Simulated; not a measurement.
# Ga2O2 bilayer (AB) in a perpendicular field, part 2 of 4

Aim: how the Ga2O2 bilayer (AB) screens a field along its normal, and what the field does to its bands. A positive field points along +c.

Plane-wave DFT, LDA, built-in PAW (the session's first sound run).

So far. Step 2 (Relaxation): The lattice constant a goes from 2.980 to 3.031 Å.

## Step 3: Atoms held, field 0, start network

A sawtooth potential applies the field, turning back in the middle of the vacuum. With the dipole correction the typed value is the field outside the slab. The induced dipole is small, so the SCF threshold is tight.

The cell differs from the one that the last finished run ended in (c 53.200 → 28.180 Å).

File input.yaml:

```yaml
crystal:
  lattice:
    - [3.0311002548, 0.0, 0.0]
    - [-1.5155501274, 2.6250098221, 0.0]
    - [0.0, 0.0, 28.1803253581]
  atoms:
    - { symbol: O, position: [0.3333333333, 0.6666666667, 0.3193717562] }
    - { symbol: Ga, position: [0.0, 0.0, 0.3448138147] }
    - { symbol: Ga, position: [0.0, 0.0, 0.4315615863] }
    - { symbol: O, position: [0.3333333333, 0.6666666667, 0.4569544751] }
    - { symbol: O, position: [0.6666666667, 0.3333333333, 0.5431565847] }
    - { symbol: Ga, position: [0.3333333333, 0.6666666667, 0.5684290979] }
    - { symbol: Ga, position: [0.3333333333, 0.6666666667, 0.6551824169] }
    - { symbol: O, position: [0.6666666667, 0.3333333333, 0.6806282438] }
kpoints:
  mp_grid: { grid: [18, 18, 1] }
  band_path:
    path: [[0, 0, 0], [0.5, 0, 0], [0.33333333, 0.33333333, 0], [0, 0, 0]]
    npoints: 16
hamiltonian:
  xc: lda
scf:
  occupations: { method: fermi_dirac, width: 0.05 }
  convergence: { dr2_threshold: 1.0e-10 }
efield:
  axis: 3
  dipole_correction: true
  ramp_position: 0.97
  ramp_width: 0.06
  amplitude: 0
output:
  dos: { projected: true, e_range: [-6, 5] }
  bader: true
  write_potential: true
  write_density: true
  volumetric_format: npy
  elf: true
```

Launch:

```sh
> dft run input.yaml --threads 4 --pin off --max-ram 6144MiB --backend cpu --events-out ev --progress --plain --runs-dir out
```

Numbers of over 12 decimals in the logs are rounded to 6 here.

Output:

```text
[...]
Crystal: 8 atoms, lattice volume = 224.221 Å³
Basis set: ecut = 420 eV, 4319 PW (Γ)
Bands: 46, of which v1, the nominal top of the filled ones, is band 38 counted from 1 (37 counted from 0)
Symmetry: 6 space group operations
[...]
k-points: 37 of 324 (time reversal used)
[...]
SCF iter   1: F=—  HF=-17050.823783 eV  |F-HF|=—  |Δ(HF+E_count)|=         —  Δρ=1.55e-2  dr2=5.91e-1  ethr=1.77e-3  p=0.007 e·Å  D=5.82e-3 V/Å  ΔV_dip=-0.16 eV  dr2_dipole=2.48e-3  V_vac-E_F(+/−)=6.06/6.22 eV  ⟨swp⟩=7.3  Hψ=7594  notcnv=0  defer=17
efield: sawtooth ramp at fractional position 0.9700 (set: `efield.ramp_position`, or a place that a band, a saddle search or an elastic batch's reference lends), width 0.0600; the density the first Hamiltonian is built on has a dipole p = 0.007 e·Å; the dipole correction subtracts the counter field D = 5.82e-3 V/Å, which shifts the + side's vacuum level by -0.16 eV against the − side's; the planar-averaged density in the ramp window peaks in size at 2.0e-5 e/Å³
[...]
SCF iter   2: F=—  HF=-17050.702082 eV  |F-HF|=—  |Δ(HF+E_count)|=   1.22e-1  Δρ=7.01e-3  dr2=6.78e-2  ethr=7.78e-4  p=-0.008 e·Å  D=-6.30e-3 V/Å  ΔV_dip=0.18 eV  dr2_dipole=2.05e-4  V_vac-E_F(+/−)=6.32/6.14 eV  ⟨swp⟩=2.8  Hψ=3201  notcnv=0  defer=114
[...]
SCF iter  12: F=-17050.684265 eV  HF=-17050.684265 eV  |F-HF|=3.64e-11  |Δ(HF+E_count)|=  4.04e-10  Δρ=1.67e-7  dr2=4.13e-11  ethr=1.00e-12  p=-0.008 e·Å  D=-6.46e-3 V/Å  ΔV_dip=0.18 eV  dr2_dipole=4.29e-15  V_vac-E_F(+/−)=6.33/6.15 eV  ⟨swp⟩=11.8  Hψ=8132  notcnv=0
SCF 1 converged in 12 iterations: F = -17050.684265 eV  dr2 = 4.13e-11
[...]
NSCF: frozen V_eff on 49 k-points
efield: sawtooth ramp at fractional position 0.9700 (kept from the solve that this one continues, or follows in the run), width 0.0600; the density the first Hamiltonian is built on has a dipole p = -0.008 e·Å; the dipole correction subtracts the counter field D = -6.46e-3 V/Å, which shifts the + side's vacuum level by +0.18 eV against the − side's; the planar-averaged density in the ramp window peaks in size at 2.2e-5 e/Å³
[...]
SCF converged after 12 iterations
Free energy (F): -17050.684265 eV
[...]
Internal energy: -17050.684265 eV  (E = F + TS)
E sigma→0 (E₀):  -17050.684265 eV
Entropy (-TS):   -0.000000 eV (-0.000 meV/atom)
Fermi energy:    0.382706 eV
Dipole field:    D = -0.006455 V/Å  (p = -0.007999 e·Å, saw-weighted, corrected)
Work function:   Φ+ = 6.3312 eV   Φ− = 6.1494 eV
Levels:          The Fermi level and band energies are counted from a zero that moves with the ramp; work functions are not
[...]
--- Band table (eV; the first three rows and the last of 37) ---
  k-point 0: bands = [... 34 lower, -2.5439, -2.5439, -1.6218, -0.8211, 1.0342, 1.6955, 4.1289, 4.3941, ... 4 higher]
  k-point 1: bands = [... 34 lower, -2.6428, -2.5802, -1.4885, -0.7679, 1.2397, 1.8532, 4.2540, 4.5305, ... 4 higher]
  k-point 2: bands = [... 34 lower, -2.7483, -2.6837, -1.2623, -0.6699, 1.7461, 2.2629, 4.5842, 4.8932, ... 4 higher]
  k-point 36: bands = [... 34 lower, -2.9351, -2.7444, -0.6794, -0.4757, 3.1116, 3.2861, 5.1703, 5.3677, ... 4 higher]
--- Bader charges: 8 sites ---
  site symbol  charge [e]  shift [e]
     0      O     -1.1912     0.0092
     1     Ga      1.1913     0.0092
     2     Ga      1.1909     0.0093
     3      O     -1.1895     0.0093
     4      O     -1.1944     0.0093
     5     Ga      1.1930     0.0093
     6     Ga      1.1909     0.0092
     7      O     -1.1911     0.0092
  estimated error of the sums over rays = 4.2e-4 e
```

It took 30 s on 4 threads of Intel Xeon Platinum 8488C (Sapphire Rapids), shared host; peak memory 0.85 GiB; 1.9 min of CPU time.

Reading the cycles: dr2 is the Hartree energy of the density residual (eV), the measure of convergence; HF is the Harris–Foulkes estimate of the energy, which meets the free energy F at convergence.

Numbers from this step:

```yaml
dipole_along_the_normal: -0.007999 e·Å
gap_along_the_path: 1.510 eV
smallest_direct_gap_along_the_path: 1.855 eV
step_between_the_vacuum_levels: 0.1818 eV
ionisation_energy_upper_face: 7.190 eV
electron_affinity_upper_face: 5.680 eV
ionisation_energy_lower_face: 7.008 eV
gap_the_smaller_of_path_and_mesh: 1.510 eV
```

The electron's electrostatic potential energy less the Fermi level oscillates, so the rows of the table below give means over windows of 1 Å about each position, cut where the curve ends. Its maxima inside the range that stand out by 2 % of the span (Å: eV): 11.0: -4.23, 14.1: -1.16, 17.3: -4.06. Its minima: 10.0: -5.15, 11.9: -5.15, 16.3: -5.00, 18.2: -4.96.

Running mean over a fixed 2.8 Å (it still follows the layers) of the planar mean; the ramp of the sawtooth is left out. Electron's electrostatic potential energy less the Fermi level against z; means over each step:

z (Å), electron's electrostatic potential energy less the Fermi level (eV) and a bar from the least value:
```
        4       6.15 ##############################
        5       6.15 ##############################
        6       6.13 #############################
        7       5.56 ############################
        8       1.14 ################
        9      -3.64 ####
       10      -5.01 
       11      -4.47 #
       12      -5.02 
       13      -3.40 ####
       14      -1.31 ##########
       15      -2.78 ######
       16      -4.79 #
       17      -4.37 ##
       18      -4.77 #
       19      -3.96 ###
       20       0.28 ##############
       21       5.30 ###########################
       22       6.30 ##############################
       23       6.33 ##############################
       24       6.33 ##############################
       25       6.33 ##############################
```

The density of states has structure finer than the step of the table below, so its rows give means over 0.25 eV, whole bins alone (the curve runs from -6 to 2.63 eV). Peaks (eV: height): -5.200: 7.56, -4.840: 9.62, -4.150: 16.3, -3.410: 10.6, -3.270: 12.4, -1.120: 16.2, -0.930: 26.3.

The density of states by energy, zero at the Fermi level of the run, which the smearing sets inside the gap; means over each step:

```tsv
energy (eV)	density of states (states/eV a cell)
-5.75	1.96
-5.50	2.32
-5.25	5.06
-5.00	4.10
-4.75	6.63
-4.50	5.22
-4.25	9.19
-4.00	7.90
-3.75	6.79
-3.50	7.85
-3.25	9.09
-3.00	1.14
-2.75	0
-2.50	0
-2.25	0
-2.00	0.0691
-1.75	0.313
-1.50	0.634
-1.25	5.75
-1.00	9.51
-0.75	0.243
-0.50	0
-0.25	0
0.00	0
0.25	0
0.50	0
0.75	0.0810
1.00	0.122
1.25	0.158
1.50	0.312
1.75	0.377
2.00	0.945
2.25	1.61
2.50	1.89
```

Projected DOS per atom over height of the atomic layer and energy from the Fermi level. Layers: O Ga Ga O O Ga Ga O from below.

Values in states/eV, 22 rows by 8 columns, each cell a mean:
```
0.15 0.29 0.29 0.16 0.14 0.26 0.26 0.14
0.12 0.21 0.21 0.12 0.07 0.11 0.12 0.07
0.04 0.06 0.05 0.04 0.04 0.04 0.05 0.03
0.02 0.03 0.03 0.02 0.02 0.02 0.02 0.02
0.01 0.02 0.02 0.01 0.01 0.01 0.01 0.01
0.00 0.00 0.00 0.00 0.00 0.00 0.00 0.00
0.00 0.00 0.00 0.00 0.00 0.00 0.00 0.00
0.00 0.00 0.00 0.00 0.00 0.00 0.00 0.00
0.03 0.02 0.02 0.04 0.22 0.19 0.18 0.21
1.02 0.92 0.97 1.01 1.02 0.95 0.90 1.02
0.26 0.17 0.20 0.24 0.08 0.05 0.03 0.10
0.04 0.01 0.02 0.04 0.02 0.01 0.01 0.03
0.00 0.00 0.00 0.00 0.00 0.00 0.00 0.00
0.00 0.00 0.00 0.00 0.00 0.00 0.00 0.00
0.35 0.02 0.05 0.44 1.31 0.10 0.09 1.26
1.94 0.17 0.21 1.91 1.71 0.23 0.21 1.83
1.58 0.25 0.19 1.27 1.34 0.24 0.31 1.65
1.94 0.42 0.37 1.75 1.59 0.38 0.42 1.66
1.11 0.35 0.32 1.17 1.07 0.34 0.34 0.97
0.87 0.32 0.34 1.00 0.86 0.31 0.28 0.73
0.62 0.25 0.28 0.74 0.58 0.23 0.19 0.48
0.35 0.14 0.15 0.37 0.32 0.13 0.12 0.27
```
Columns: height of the atomic layer (Å) from 9 to 19.2 (not evenly spaced); rows upwards: energy from the Fermi level (eV) from -5.96 to 2.59.

Electronic bands along the path, in eV, zero at the Fermi level of the run, which the smearing sets inside the gap:

```tsv
point	band 35	band 36	band 37	band 38	band 39	band 40	band 41	band 42
Γ	-2.93	-2.93	-2.00	-1.20	0.65	1.31	3.75	4.01
halfway	-3.50	-3.48	-1.22	-0.93	2.98	3.27	4.40	4.75
M	-3.52	-3.28	-1.37	-1.18	1.84	2.09	4.72	4.88
halfway	-3.40	-3.18	-1.21	-1.03	2.39	2.58	5.54	5.70
K	-3.32	-3.13	-1.06	-0.86	2.73	2.90	4.79	4.99
halfway	-3.87	-3.35	-1.12	-0.91	3.57	3.81	4.72	4.91
Γ	-2.93	-2.93	-2.00	-1.20	0.65	1.31	3.75	4.01
```

Electrostatic potential energy in the ca plane at fractional y = 0.667, with atoms of O and Ga within 0.2 Å of it. With pseudopotentials it is smooth inside the atoms' cores, unlike the true potential.

Ten even steps from '0' (-34 eV) to '9' (7 eV), each cell a mean:
```
99999999999999999999986557887656799999888889
99999999999999999999986557887656789999888889
99999999999999999999987678888767899999876678
99999999999999999999734788998874369999743347
99999999999999999998200589999850017998523335
99999999999999999998100489999850007998523335
99999999999999999999623788998873159998732237
99999999999999999999987778888777899999875578
```
Columns run along c (16.0 Å, from fractional 0.05 to 0.62 of the cell; values clipped at the 3rd and 97th percentile), rows up along a (3.0 Å). Atoms in or near the plane, at fractional coordinates: O at (0.32, 0.33), O at (0.46, 0.33), Ga at (0.57, 0.33).

ELF in the ca plane at fractional y = 0.667, with atoms of O and Ga within 0.2 Å of it. It is the smooth field of the valence electrons, not physical close to the nuclei.

Ten even steps from '0' (0.00) to '9' (0.83), each cell a mean:
```
00000000000000000000112223664322110015764211
00000000000000000000111223664322110025765211
00000000000000000013554223443224552013443224
00000000000000000258999631111269997201221135
00000000000000001379967851001488699400110015
00000000000000001479967851001487599400110015
00000000000000000258999731111369998201121135
00000000000000000024665322442235663002432234
```
Columns run along c (16.0 Å, from fractional 0.05 to 0.62 of the cell), rows up along a (3.0 Å). Atoms in or near the plane, at fractional coordinates: O at (0.32, 0.33), O at (0.46, 0.33), Ga at (0.57, 0.33).

Valence density in the ca plane at fractional y = 0.667, with atoms of O and Ga within 0.2 Å of it. It is the smooth field of the valence electrons, not physical close to the nuclei.

Ten steps, logarithmic in the rise over the least value, from '0' (0 e/Å³) to '9' (24 e/Å³), each cell a mean:
```
00000000000000000000011221111121100001221100
00000000000000000000011221111121100001222100
00000000000000000000122211001122210001122211
00000000000000000001344210000124431000124431
00000000000000000002576410000136753100159952
00000000000000000002576410000136763100159962
00000000000000000001354310000124542000135532
00000000000000000000122211001122210000122211
```
Columns run along c (16.0 Å, from fractional 0.05 to 0.62 of the cell), rows up along a (3.0 Å). Atoms in or near the plane, at fractional coordinates: O at (0.32, 0.33), O at (0.46, 0.33), Ga at (0.57, 0.33).

The gap is 1.51 eV, with the valence edge 7.19 eV and the conduction edge 5.68 eV under the upper vacuum level.

## Step 4: Atoms held, field 0.1 V/Å

Edit input.yaml of step 3 so:

```diff
@@ -27,8 +27,6 @@
   dipole_correction: true
-  ramp_position: 0.97
-  ramp_width: 0.06
-  amplitude: 0
+  ramp_position: 0.9418
+  ramp_width: 0.1164
+  amplitude: 0.1
 output:
-  dos: { projected: true, e_range: [-6, 5] }
-  bader: true
   write_potential: true
@@ -36,2 +34 @@
   volumetric_format: npy
-  elf: true
```

Output:

```text
[...]
Crystal: 8 atoms, lattice volume = 224.221 Å³
Basis set: ecut = 420 eV, 4319 PW (Γ)
Bands: 46, of which v1, the nominal top of the filled ones, is band 38 counted from 1 (37 counted from 0)
Symmetry: 6 space group operations
[...]
k-points: 37 of 324 (time reversal used)
[...]
k-point 0: bands = [... 34 lower, -2.4555, -2.4555, -1.6417, -0.8022, 1.0105, 1.7192, 4.0695, 4.4520, ... 4 higher]
  k-point 1: bands = [... 34 lower, -2.5984, -2.4925, -1.5096, -0.7467, 1.2135, 1.8790, 4.1955, 4.5874, ... 4 higher]
  k-point 2: bands = [... 34 lower, -2.7042, -2.5978, -1.2883, -0.6435, 1.7140, 2.2942, 4.5277, 4.9474, ... 4 higher]
  k-point 36: bands = [... 34 lower, -3.0088, -2.6690, -0.7494, -0.4068, 3.0416, 3.3555, 5.1006, 5.4370, ... 4 higher]
[key lines of the parts left out:]
SCF converged after 15 iterations
Free energy (F): -17050.685609 eV
Fermi energy:    0.401294 eV
Dipole field:    D = 0.028149 V/Å  (p = 0.034880 e·Å, saw-weighted, corrected)
```

Elapsed: 15 s, on 4 threads; peak memory 0.79 GiB.

The dipole is 0.0349 e·Å, 0.0429 e·Å from its value without field, and the gap 1.417 eV.

## Step 5: Single point, field -0.1 V/Å

Edit input.yaml of step 4 so:

```diff
@@ -29,3 +29,3 @@
   ramp_width: 0.1164
-  amplitude: 0.1
+  amplitude: -0.1
 output:
```

Output:

```text
[...]
Crystal: 8 atoms, lattice volume = 224.221 Å³
Basis set: ecut = 420 eV, 4319 PW (Γ)
Bands: 46, of which v1, the nominal top of the filled ones, is band 38 counted from 1 (37 counted from 0)
Symmetry: 6 space group operations
[...]
k-points: 37 of 324 (time reversal used)
[...]
k-point 0: bands = [... 34 lower, -2.6156, -2.6156, -1.6127, -0.8307, 1.0448, 1.6841, 4.1614, 4.3602, ... 4 higher]
  k-point 1: bands = [... 34 lower, -2.6759, -2.6494, -1.4788, -0.7785, 1.2514, 1.8407, 4.2850, 4.4980, ... 4 higher]
  k-point 2: bands = [... 34 lower, -2.7823, -2.7467, -1.2503, -0.6830, 1.7607, 2.2476, 4.6114, 4.8638, ... 4 higher]
  k-point 36: bands = [... 34 lower, -2.8590, -2.8176, -0.6097, -0.5451, 3.1812, 3.2160, 5.2395, 5.2977, ... 4 higher]
[key lines of the parts left out:]
SCF converged after 15 iterations
Free energy (F): -17050.687208 eV
Fermi energy:    0.367194 eV
Dipole field:    D = -0.041044 V/Å  (p = -0.050859 e·Å, saw-weighted, corrected)
```

It took 15 s on 4 threads; peak memory 0.79 GiB; 59 s of CPU time.

The dipole is -0.0509 e·Å, -0.0429 e·Å from its value without field, and the gap 1.590 eV.

## Step 6: Single point, field 0.2 V/Å

Edit input.yaml of step 5 so:

```diff
@@ -29,3 +29,3 @@
   ramp_width: 0.1164
-  amplitude: -0.1
+  amplitude: 0.2
 output:
```

Output:

```text
[...]
Crystal: 8 atoms, lattice volume = 224.221 Å³
Basis set: ecut = 420 eV, 4319 PW (Γ)
Bands: 46, of which v1, the nominal top of the filled ones, is band 38 counted from 1 (37 counted from 0)
Symmetry: 6 space group operations
[...]
k-points: 37 of 324 (time reversal used)
[...]
k-point 0: bands = [... 34 lower, -2.3661, -2.3661, -1.6708, -0.7755, 0.9764, 1.7526, 3.9999, 4.5171, ... 4 higher]
  k-point 1: bands = [... 34 lower, -2.5533, -2.4033, -1.5404, -0.7169, 1.1760, 1.9151, 4.1258, 4.6520, ... 4 higher]
  k-point 2: bands = [... 34 lower, -2.6596, -2.5094, -1.3249, -0.6070, 1.6694, 2.3363, 4.4572, 5.0106, ... 4 higher]
  k-point 36: bands = [... 34 lower, -3.0797, -2.5919, -0.8196, -0.3388, 2.9715, 3.4239, 5.0308, 5.5054, ... 4 higher]
[key lines of the parts left out:]
SCF converged after 14 iterations
Free energy (F): -17050.691242 eV
Fermi energy:    0.416720 eV
Dipole field:    D = 0.062788 V/Å  (p = 0.077802 e·Å, saw-weighted, corrected)
```

It took 15 s on 4 threads; peak memory 0.8 GiB.

The dipole is 0.0778 e·Å, 0.0858 e·Å from its value without field, and the gap 1.315 eV.

## Step 7: Atoms held, field -0.2 V/Å

Edit input.yaml of step 6 so:

```diff
@@ -29,3 +29,3 @@
   ramp_width: 0.1164
-  amplitude: 0.2
+  amplitude: -0.2
 output:
```

Output:

```text
[...]
Crystal: 8 atoms, lattice volume = 224.221 Å³
Basis set: ecut = 420 eV, 4319 PW (Γ)
Bands: 46, of which v1, the nominal top of the filled ones, is band 38 counted from 1 (37 counted from 0)
Symmetry: 6 space group operations
[...]
k-points: 37 of 324 (time reversal used)
[...]
k-point 0: bands = [... 34 lower, -2.5466, -2.5466, -1.6152, -0.8301, 1.0409, 1.6865, 4.1422, 4.3751, ... 4 higher]
  k-point 1: bands = [... 34 lower, -2.6726, -2.5836, -1.4818, -0.7774, 1.2469, 1.8435, 4.2657, 4.5124, ... 4 higher]
  k-point 2: bands = [... 34 lower, -2.7723, -2.6887, -1.2541, -0.6808, 1.7547, 2.2512, 4.5915, 4.8765, ... 4 higher]
  k-point 36: bands = [... 34 lower, -2.8883, -2.7809, -0.6150, -0.5406, 3.1454, 3.2502, 5.2272, 5.3081, ... 4 higher]
[key lines of the parts left out:]
SCF converged after 15 iterations
Free energy (F): -17050.694437 eV
Fermi energy:    0.369973 eV
Dipole field:    D = -0.075634 V/Å  (p = -0.093721 e·Å, saw-weighted, corrected)
```

Wall time 16 s (4 threads); peak memory 0.79 GiB.

The dipole is -0.0937 e·Å, -0.0857 e·Å from its value without field, and the gap 1.581 eV.

## Step 8: Atoms held, field 0.35 V/Å

Edit input.yaml of step 7 so:

```diff
@@ -27,6 +27,8 @@
   dipole_correction: true
-  ramp_position: 0.9418
-  ramp_width: 0.1164
-  amplitude: -0.2
+  ramp_position: 0.921
+  ramp_width: 0.158
+  amplitude: 0.35
 output:
+  dos: { projected: true, e_range: [-6, 5] }
+  bader: true
   write_potential: true
@@ -34 +36,2 @@
   volumetric_format: npy
+  elf: true
```

Output:

```text
[...]
Crystal: 8 atoms, lattice volume = 224.221 Å³
Basis set: ecut = 420 eV, 4319 PW (Γ)
Bands: 46, of which v1, the nominal top of the filled ones, is band 38 counted from 1 (37 counted from 0)
Symmetry: 6 space group operations
[...]
k-points: 37 of 324 (time reversal used)
[...]
--- Bader charges: 8 sites ---
  site symbol  charge [e]  shift [e]
     0      O     -1.2005     0.0092
     1     Ga      1.1822     0.0092
     2     Ga      1.1988     0.0093
     3      O     -1.1840     0.0093
     4      O     -1.1997     0.0093
     5     Ga      1.1849     0.0093
     6     Ga      1.1999     0.0093
     7      O     -1.1816     0.0093
  estimated error of the sums over rays = 3.9e-4 e
[key lines of the parts left out:]
SCF converged after 14 iterations
Free energy (F): -17050.707750 eV
Fermi energy:    0.433433 eV
Dipole field:    D = 0.114866 V/Å  (p = 0.142333 e·Å, saw-weighted, corrected)
```

Run time: 31 s. Hardware: 4 threads; peak memory 0.83 GiB; 2 min of CPU time.

The dipole is 0.142 e·Å, 0.150 e·Å from its value without field, and the gap 1.151 eV.

(Part 2 of 4 ends here.)

[Logs are printed without paths, hosts, clocks, repeated set-up lines and the standing remarks that a program may print on its own settings, such as how far it seeks lower states.]

[Hosts, paths, dates, database ids (printed as entryN), source tags and the programs' standing remarks are cut or masked in the printed files.]

[Maps of the electrostatic potential energy from the program leave out the sawtooth potential of an applied field or a dipole correction, so their vacuum need not be flat; planar profiles and work functions include it.]
